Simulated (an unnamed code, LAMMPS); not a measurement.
# Glassy CaAl2Si6O16 (125 atoms): from LDA to hybrid functionals, part 4 of 4

Wanted: a ladder of functionals for glassy CaAl2Si6O16 (125 atoms) at one geometry.

unnamed code; Kohn-Sham DFT, PBE, PAW (set soft_2), plane waves.

The cell: 10 Al, 5 Ca, 80 O and 30 Si. The quench rate of 10 K/ps is orders of magnitude faster than experiment. The starting topology of bonds comes from the classical model. The Brillouin zone is sampled at Γ only, in a cell whose shortest periodic width is 12 Å.

So far. Step 9 (Functional B3LYP): Forces differ from the reference by 150 meV/Å r.m.s., 12 % of their size; the pressure by -3.1 GPa and the gap by +2.0 eV. Step 10 (Another try, on a changed input): The fault in the input: tetrahedra on support functions (support_functions.accuracy = "low" and scf.occupations.method = "tetrahedron"). The fix is to go back to the occupations of the reference.

## Step 13: Structure statistics

Bonds and neighbours are counted at the geometry of the runs.

Density 2.65 g/cm³, 12.99 Å³ an atom.

g(r), total and by pair (bins of 0.2 Å):

```
r (Å)  total   O-O  O-Si  O-Al  O-Ca  Si-Si  Si-Al
 1.50   1.39  0.00  4.51  0.00  0.00   0.00   0.00
 1.70   3.31  0.00  7.91  8.59  0.00   0.00   0.00
 1.90   0.19  0.00  0.00  1.88  0.00   0.00   0.00
 2.10   0.06  0.00  0.00  0.38  0.34   0.00   0.00
 2.30   0.15  0.11  0.00  0.00  2.06   0.00   0.00
 2.50   1.07  2.21  0.00  0.00  3.13   0.00   0.32
 2.70   1.60  3.59  0.04  0.11  1.55   0.00   0.31
 2.90   0.66  1.10  0.06  0.20  0.80   1.16   0.78
 3.10   0.94  0.59  0.25  0.58  0.67   4.71   4.70
 3.30   0.88  0.82  0.71  1.16  0.45   0.41   2.20
 3.50   0.88  0.88  1.00  1.11  0.40   0.00   0.36
 3.70   0.91  0.64  1.37  1.41  0.59   0.00   0.31
 3.90   1.13  0.62  1.86  1.42  1.17   0.47   0.56
 4.10   1.17  0.59  1.90  1.68  1.34   0.93   0.89
 4.30   1.23  0.88  1.69  1.67  0.97   1.09   0.92
 4.50   0.98  0.91  0.94  0.96  1.75   1.33   1.27
 4.70   0.99  1.19  0.63  0.66  2.33   1.11   0.98
 4.90   1.12  1.54  0.59  1.01  0.47   1.80   1.18
 5.10   1.10  1.53  0.67  0.65  1.00   1.10   1.32
 5.30   1.00  1.32  0.77  0.51  0.52   1.12   1.22
 5.50   0.97  0.94  0.93  0.80  0.91   1.62   1.27
 5.70   0.90  0.80  1.04  1.09  0.40   0.92   0.86
```

Bonds by pair of elements; cutoffs follow the first minimum of g(r), held within bounds set by covalent radii, and pairs that aren't listed don't count as bonded:

```
pair A-B  cutoff (Å)  bonds  mean length (Å)  spread (Å)  shortest (Å)  B about A  A about B
    O-Si        2.12    120             1.61       0.043          1.51        1.5          4
    O-Al        2.43     41             1.76       0.101          1.62      0.512        4.1
    O-Ca        3.08     33             2.56       0.213          2.19      0.412        6.6
```

How many atoms have how many bonded neighbours:

```
element  mean   2   3   4  5  6  7  8
     Al   4.1   0   0   9  1  0  0  0
     Ca   6.6   0   0   0  0  3  1  1
      O  2.42  49  28   3  0  0  0  0
     Si     4   0   0  30  0  0  0  0
```

Oxygen atoms by the number of network formers (Si, P, Ge, B, Al, As, Ga) bound to them:

```
network formers bound to O  O atoms  per cent
                         0        0         0
                         1        4         5
                         2       71      88.8
                         3        5       6.2
```

Network units: each former by its oxygen neighbours and how many of them bridge to another former:

```
former  O neighbours  bridging O  atoms
    Si             4           3      4
    Si             4           4     26
    Al             4           4      9
    Al             5           5      1
```

Rings of the network by King's shortest-path rule, up to 12 atoms, one path for each pair of neighbours; H, halogens, alkali and alkaline-earth atoms are left out, and the last column divides by all other atoms, bonded or not:

```
ring size (atoms)  rings  per network atom
                4      2             0.017
                6      2             0.017
                8     10             0.083
               10     15             0.125
               12     27             0.225
```

For some of the pairs, g(r) has its first main peak near 2.6 Å (O-O), 1.6 Å (O-Si), 1.7 Å (O-Al), 2.4 Å (O-Ca), 3.1 Å (Si-Si) and 3.1 Å (Si-Al). By these cutoffs 90 % of Al atoms have 4, 60 % of Ca atoms have 6, 61 % of O atoms have 2 and all Si atoms have 4 bonded neighbours. 89 % of the oxygens bridge two formers (Si and Al) and 5 % are non-bridging; 6 % join three. The commonest Si unit has 4 oxygens, 4 of them shared with other formers (26 of 30 atoms). Rings of 12 atoms are the most common (48 % of those counted); sizes run from 4 to 12, where the search stops.

A closer look about Ca12, one of the 5 Ca atoms: 13 atoms, nearest first, numbered in the order of the input, with positions taken from that point.

```
 atom      x      y      z  distance (Å)  bonds  Löwdin charge (e)     Fx     Fy  Fz (eV/Å)
 Ca12   0.00   0.00   0.00          0.00      6               1.81  -0.92  -0.96      -0.02
  O39  -2.26  -0.59  -0.28          2.35      2              -0.97   0.70  -0.16      -0.77
  O85   0.17   2.48  -0.51          2.54      3              -0.82  -0.65  -0.60      -0.80
  O17   1.77   1.52   1.23          2.64      3              -0.82  -0.85   0.03      -1.02
  O26   0.75  -2.40  -1.04          2.72      3              -0.88  -0.93   0.71       0.88
  O60   2.00  -0.24  -1.83          2.72      3              -0.87  -1.34   0.49       1.58
  O45   1.14  -0.70   2.41          2.76      3              -0.87   0.59   1.15      -1.72
  Al1   1.10  -1.56  -2.48          3.13      4               1.34   2.92  -1.57      -1.12
Si124   1.38   2.90   0.48          3.25      4               1.76   1.59   1.30       0.15
Si101   2.15   0.59   2.50          3.35      4               1.78  -1.23  -0.46       1.93
  O91  -0.31  -1.18  -3.26          3.48      2              -0.86  -0.47   0.13       0.88
Si114  -0.77   3.17  -1.73          3.69      4               1.78  -0.26   1.03       0.64
Si100   1.38  -3.48  -0.06          3.75      4               1.75   1.51  -1.73      -1.62
```

The column of bonds counts only the pairs O-Si within 2.12 Å, O-Al within 2.43 Å, O-Ca within 3.08 Å; other neighbours, such as metal atoms beside each other in a compound, aren't counted, and periodic images can show an atom twice.

## Step 14: Outcome

```json
{
 "free energy per atom": "-632.5346 eV/atom",
 "pressure": "7.382 GPa",
 "r.m.s. force component": "1.221 eV/Å",
 "gap (highest filled to lowest empty level)": "3.451 eV",
 "wall time of the 7 DFT runs": "2.9 min"
}
```

In order of size, the gap is 3.28 eV (LDA), 3.37 eV (PBEsol), 3.45 eV (PBE), 4.02 eV (r2SCAN), 5.09 eV (HSE06), 5.43 eV (B3LYP) and 5.86 eV (PBE0). Among the changes of functional, dispersion, potentials or spin set against this reference, functional PBE0 moves the forces most, by 163 meV/Å r.m.s. (13 %). The gap changes by +1.64 eV with HSE06.

The highest filled and lowest empty levels differ by 3.45 eV (at Γ alone); a semilocal functional tends to put such gaps too low. In a disordered cell it changes from sample to sample, and tail or defect levels can set it. Counting bonds as in the table, 90 % of Al atoms have 4, 60 % of Ca atoms have 6, 61 % of O atoms have 2 and all Si atoms have 4 bonded neighbours. 89 % of the oxygens bridge two formers (Si and Al) and 5 % are non-bridging; 6 % join three.

What to keep in mind: The force components of 1.2 eV/Å r.m.s. reflect the temperature of the frame as well as the gap between the generating potential and DFT. The stress is far from hydrostatic: its diagonal is 5.9, 9.9, 6.4 GPa, compression counted positive. The pressure of 7.4 GPa is that of one thermal frame, in which the classical model's bond lengths enter as well as the volume, without the kinetic term.

Against the measurements quoted at the start:

```
             quantity  measured  this cell  difference          method of the measurement
nearest Ca–O distance    2.32 Å     2.43 Å      +4.7 %  high-energy XRD, PDF Gaussian fit
 number of O about Ca       5.3        6.6     +24.5 %  high-energy XRD, PDF Gaussian fit
```

The cell differs from the measured distances by up to 4.7 % and neighbour counts by up to 24.5 %. Distances of this cell are positions of the first main peak of g(r), or bond means where the peak is narrow; means over all bonds within a cutoff lie farther out for broad shells. The network comes from the model that made the cell; DFT did not move the atoms, so distances and counts test that model. Our coordination numbers hang on a cutoff, and experiments count neighbours in their own ways.

Wall times in the study that this comes from, which may hold more runs than are used here (CaAl2Si6O16, 125 atoms), on shared hosts:

| program | run | level | k-mesh | cutoff | hardware | wall time |
| --- | --- | --- | --- | --- | --- | --- |
| unnamed code | SCF and DOS | PBE | 1×1×1 | 420 eV | 1 × NVIDIA H100 80GB HBM3 with 6 threads of AMD EPYC 7R13 (Zen 3) | 3.8 s |
| unnamed code | SCF and DOS | HSE06 | 1×1×1 | 420 eV | 1 × NVIDIA H100 80GB HBM3 with 6 threads of AMD EPYC 7R13 (Zen 3) | 47 s |
| unnamed code | SCF and DOS | r2SCAN | 1×1×1 | 500 eV | 1 × NVIDIA H100 80GB HBM3 with 6 threads of AMD EPYC 7R13 (Zen 3) | 5.4 s |
| unnamed code | SCF and DOS | LDA | 1×1×1 | 420 eV | 1 × NVIDIA H100 80GB HBM3 with 6 threads of AMD EPYC 7R13 (Zen 3) | 3 s |
| unnamed code | SCF and DOS | PBE0 | 1×1×1 | 420 eV | 1 × NVIDIA H100 80GB HBM3 with 6 threads of AMD EPYC 7R13 (Zen 3) | 55 s |
| unnamed code | SCF and DOS | PBEsol | 1×1×1 | 420 eV | 1 × NVIDIA H100 80GB HBM3 with 6 threads of AMD EPYC 7R13 (Zen 3) | 4 s |
| unnamed code | SCF and DOS | B3LYP | 1×1×1 | 420 eV | 1 × NVIDIA H100 80GB HBM3 with 6 threads of AMD EPYC 7R13 (Zen 3) | 58 s |

[Logs are printed without paths, hosts, clocks, repeated set-up lines and the standing remarks that a program may print on its own settings, such as how far it seeks lower states.]

[Hosts, paths, dates, database ids (printed as entryN), source tags and the programs' standing remarks are cut or masked in the printed files.]
